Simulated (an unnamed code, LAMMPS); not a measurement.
# Glassy 45P2O5-55ZnO (mol %) (85 atoms): cheaper and dearer calculations compared, part 3 of 3

One fixed geometry of glassy 45P2O5-55ZnO (mol %) (85 atoms) is solved on a ladder of settings. A setting counts as converged where the r.m.s. difference of forces stays under 1 % of the r.m.s. force.

unnamed code; Kohn-Sham DFT, PBE, PAW (set soft_2), plane waves.

The cell: 18 P, 11 Zn and 56 O. The quench rate of 500 K/ps is many orders above laboratory rates. The network of bonds at the start is that of the classical potential that made the cell. The Brillouin zone is sampled at Γ only, in a cell whose shortest periodic width is 11 Å.

So far. Step 6 (Cutoff 200 eV): Forces differ from the reference by 645 meV/Å r.m.s., 56 % of their size, far over a tolerance of 1 %; the energy by +5531 meV/atom, the pressure by +0.47 GPa and the gap by -0.29 eV. The setting is coarser than the default on purpose. Step 7 (JTH PAW set (1380 eV)): Forces differ from the reference by 66 meV/Å r.m.s., 5.7 % of their size; the pressure by +0.22 GPa and the gap by -0.030 eV.

## 10. Structure statistics

These statistics describe the geometry on which the runs were made.

Density 3.06 g/cm³, 13.85 Å³ an atom.

Pair distribution functions g(r), in bins of 0.2 Å:

| r (Å) | total | O-O | O-P | O-Zn | P-P | P-Zn | Zn-Zn |
| --- | --- | --- | --- | --- | --- | --- | --- |
| 1.40 | 0.83 | 0.00 | 2.99 | 0.00 | 0.00 | 0.00 | 0.00 |
| 1.60 | 3.17 | 0.00 | 11.38 | 0.00 | 0.00 | 0.00 | 0.00 |
| 1.80 | 0.00 | 0.00 | 0.00 | 0.00 | 0.00 | 0.00 | 0.00 |
| 2.00 | 1.25 | 0.00 | 0.00 | 7.33 | 0.00 | 0.00 | 0.00 |
| 2.20 | 0.25 | 0.12 | 0.00 | 1.15 | 0.00 | 0.00 | 0.00 |
| 2.40 | 1.31 | 2.95 | 0.00 | 0.14 | 0.00 | 0.00 | 0.00 |
| 2.60 | 1.03 | 2.29 | 0.00 | 0.11 | 0.00 | 0.00 | 1.12 |
| 2.80 | 0.28 | 0.45 | 0.00 | 0.00 | 0.00 | 0.00 | 4.93 |
| 3.00 | 0.64 | 0.95 | 0.05 | 0.42 | 1.56 | 1.03 | 0.82 |
| 3.20 | 1.15 | 1.31 | 0.54 | 0.53 | 3.54 | 3.43 | 0.00 |
| 3.40 | 0.84 | 0.86 | 0.52 | 0.46 | 0.00 | 4.50 | 0.00 |
| 3.60 | 0.88 | 0.62 | 1.25 | 1.18 | 0.00 | 1.11 | 0.00 |
| 3.80 | 1.12 | 0.74 | 1.99 | 1.26 | 0.19 | 0.32 | 0.00 |
| 4.00 | 1.19 | 0.79 | 2.00 | 1.52 | 0.19 | 0.30 | 0.00 |
| 4.20 | 1.25 | 0.92 | 1.52 | 1.94 | 1.31 | 0.80 | 0.00 |
| 4.40 | 1.09 | 0.88 | 1.06 | 1.61 | 1.96 | 0.62 | 0.80 |
| 4.60 | 1.13 | 1.02 | 0.95 | 1.41 | 1.91 | 1.01 | 2.55 |
| 4.80 | 1.00 | 1.23 | 0.75 | 0.63 | 1.26 | 1.34 | 1.01 |
| 5.00 | 0.92 | 1.22 | 0.70 | 0.61 | 0.68 | 0.95 | 0.60 |
| 5.20 | 1.10 | 1.29 | 0.95 | 0.68 | 1.70 | 1.21 | 1.44 |

Bonds by pair of elements; cutoffs follow the first minimum of g(r), held within bounds set by covalent radii, and pairs that aren't listed don't count as bonded:

| pair A-B | cutoff (Å) | bonds | mean length (Å) | spread (Å) | shortest (Å) | B about A | A about B |
| --- | --- | --- | --- | --- | --- | --- | --- |
| O-P | 2.02 | 73 | 1.54 | 0.043 | 1.48 | 1.30 | 4.06 |
| O-Zn | 2.48 | 46 | 2.02 | 0.086 | 1.91 | 0.821 | 4.18 |

How many atoms have how many bonded neighbours:

| element | mean | 1 | 2 | 3 | 4 | 5 |
| --- | --- | --- | --- | --- | --- | --- |
| O | 2.12 | 4 | 41 | 11 | 0 | 0 |
| P | 4.06 | 0 | 0 | 0 | 17 | 1 |
| Zn | 4.18 | 0 | 0 | 0 | 9 | 2 |

Bond angles (no mean is given where the spread exceeds 20°):

| angle | count | mean (°) | spread (°) |
| --- | --- | --- | --- |
| O-P-O | 112 | 109 | 8.7 |
| O-Zn-O | 74 | 108 | 19.2 |
| P-O-Zn | 46 | 143 | 15.8 |
| P-O-P | 17 | 164 | 9.4 |
| Zn-O-Zn | 11 | 84.8 | 6.4 |

Oxygen atoms by the number of network formers (Si, P, Ge, B, Al, As, Ga) bound to them:

| network formers bound to O | O atoms | per cent |
| --- | --- | --- |
| 0 | 0 | 0 |
| 1 | 39 | 69.6 |
| 2 | 17 | 30.4 |

Network units: each former by its oxygen neighbours and how many of them bridge to another former:

| former | O neighbours | bridging O | atoms |
| --- | --- | --- | --- |
| P | 4 | 0 | 1 |
| P | 4 | 1 | 6 |
| P | 4 | 2 | 6 |
| P | 4 | 3 | 4 |
| P | 5 | 4 | 1 |

Bond length by coordination (bonds to H left out):

| element | coordination | atoms | mean bond length (Å) |
| --- | --- | --- | --- |
| O | 1 | 4 | 1.49 |
| O | 2 | 41 | 1.67 |
| O | 3 | 11 | 1.89 |
| P | 4 | 17 | 1.53 |
| P | 5 | 1 | 1.64 |
| Zn | 4 | 9 | 2.01 |
| Zn | 5 | 2 | 2.06 |

Rings of the network by King's shortest-path rule, up to 12 atoms, one path for each pair of neighbours; H, halogens, alkali and alkaline-earth atoms are left out, and the last column divides by all other atoms, bonded or not:

| ring size (atoms) | rings | per network atom |
| --- | --- | --- |
| 4 | 4 | 0.047 |
| 6 | 1 | 0.012 |
| 8 | 9 | 0.106 |
| 10 | 31 | 0.365 |
| 12 | 20 | 0.235 |

For some of the pairs, g(r) has its first main peak near 2.5 Å (O-O), 1.5 Å (O-P), 2.0 Å (O-Zn), 3.1 Å (P-P), 3.4 Å (P-Zn) and 2.8 Å (Zn-Zn). By these cutoffs 73 % of O atoms have 2, 94 % of P atoms have 4 and 82 % of Zn atoms have 4 bonded neighbours. The O-P-O angle averages 109° with a spread of 9°. Counting bonds to P alone, not to Zn, 30 % of the oxygens join two of these atoms and 70 % one. Rings of 10 atoms are the most common (48 % of those counted); sizes run from 4 to 12, where the search stops.

Local excerpt of 8 atoms (numbers count through the whole input) about O82, which has 1 bonded neighbour where the commonest count for O is 2; x, y, z are measured from there.

| atom | x | y | z | distance (Å) | bonds | Löwdin charge (e) | Fx | Fy | Fz (eV/Å) |
| --- | --- | --- | --- | --- | --- | --- | --- | --- | --- |
| O82 | 0.00 | 0.00 | 0.00 | 0.00 | 1 | -0.90 | -0.35 | 0.29 | 0.48 |
| P8 | 1.21 | 0.84 | 0.26 | 1.50 | 4 | 2.20 | -2.38 | -1.95 | -1.45 |
| O83 | 2.13 | 0.80 | -0.93 | 2.46 | 2 | -0.92 | 1.99 | 0.30 | -1.30 |
| O63 | 0.73 | 2.29 | 0.62 | 2.48 | 2 | -0.76 | -0.44 | 0.46 | -0.33 |
| O56 | 2.07 | 0.39 | 1.44 | 2.55 | 3 | -0.99 | 2.30 | -0.81 | 3.21 |
| O64 | -2.63 | -0.04 | -0.27 | 2.65 | 2 | -0.71 | 1.56 | -1.13 | -0.54 |
| O36 | -1.22 | -1.07 | -2.37 | 2.87 | 2 | -0.70 | 0.46 | 1.07 | 0.75 |
| O31 | -0.25 | -1.79 | 2.34 | 2.96 | 1 | -0.84 | -0.30 | 0.22 | -0.76 |

The column of bonds counts only the pairs O-P within 2.02 Å, O-Zn within 2.48 Å; other neighbours, such as metal atoms beside each other in a compound, aren't counted, and periodic images can show an atom twice.

## 11. What came out

| Property | Result |
| --- | --- |
| free energy per atom | -963.5484 eV/atom |
| pressure | 2.66 GPa |
| r.m.s. force component | 1.158 eV/Å |
| gap (highest filled to lowest empty level) | 1.553 eV |
| wall time of the 5 DFT runs | 2.1 min |

In words: No finished run tests a higher cutoff or a denser k-mesh on its own, so convergence there is open. Of the numerical variants, support functions low (0.12 %) stays within 1 % of the reference; cutoff 200 eV (56 %) lies over 1 %. Among the changes of functional, dispersion, potentials or spin set against this reference, JTH PAW set (1380 eV) moves the forces most, by 66 meV/Å r.m.s. (5.7 %). At 85 atoms the run with support functions low takes roughly 10.0 times the time of plane waves (whose run also made extra analyses, so the like-for-like ratio is larger), in 15 SCF cycles against 11. Differences between support functions and plane waves include what basis error the plane-wave run still has.

Filled and empty levels are parted by 1.55 eV (at Γ alone); a semilocal functional tends to put such gaps too low. In a disordered cell it changes from sample to sample, and tail or defect levels can set it. Counting bonds as in the table, 73 % of O atoms have 2, 94 % of P atoms have 4 and 82 % of Zn atoms have 4 bonded neighbours.

What to keep in mind: The geometry was minimised with a classical potential after classical dynamics and isn't relaxed at this level: its force components are 1.2 eV/Å r.m.s. The pressure of 2.7 GPa belongs to a cell and atoms that aren't relaxed at this level.

Wall times in the study that this comes from, which may hold more runs than are used here (Zn11P18O56, 85 atoms), on shared hosts:

| program | run | level | k-mesh | cutoff | hardware | wall time |
| --- | --- | --- | --- | --- | --- | --- |
| unnamed code | SCF and DOS | PBE | 1×1×1 | 420 eV | 8 threads of AMD EPYC 9R45 (Zen 5) | 4.8 s |
| unnamed code | SCF and DOS | PBE, low-accuracy support functions | 1×1×1 | 420 eV | 8 threads of AMD EPYC 9R45 (Zen 5) | 48 s |
| unnamed code | SCF and DOS | RPBE | 1×1×1 | 420 eV | 8 threads of AMD EPYC 9R45 (Zen 5) | 3.9 s |
| unnamed code | SCF and DOS (altered settings) | PBE | 1×1×1 | 200 eV | 8 threads of AMD EPYC 9R45 (Zen 5) | 2.1 s |
| unnamed code | SCF and DOS | PBE | 1×1×1 | 1380 eV | 8 threads of AMD EPYC 9R45 (Zen 5) | 64 s |

[Hosts, paths, dates, database ids (printed as entryN), source tags and the programs' standing remarks are cut or masked in the printed files.]
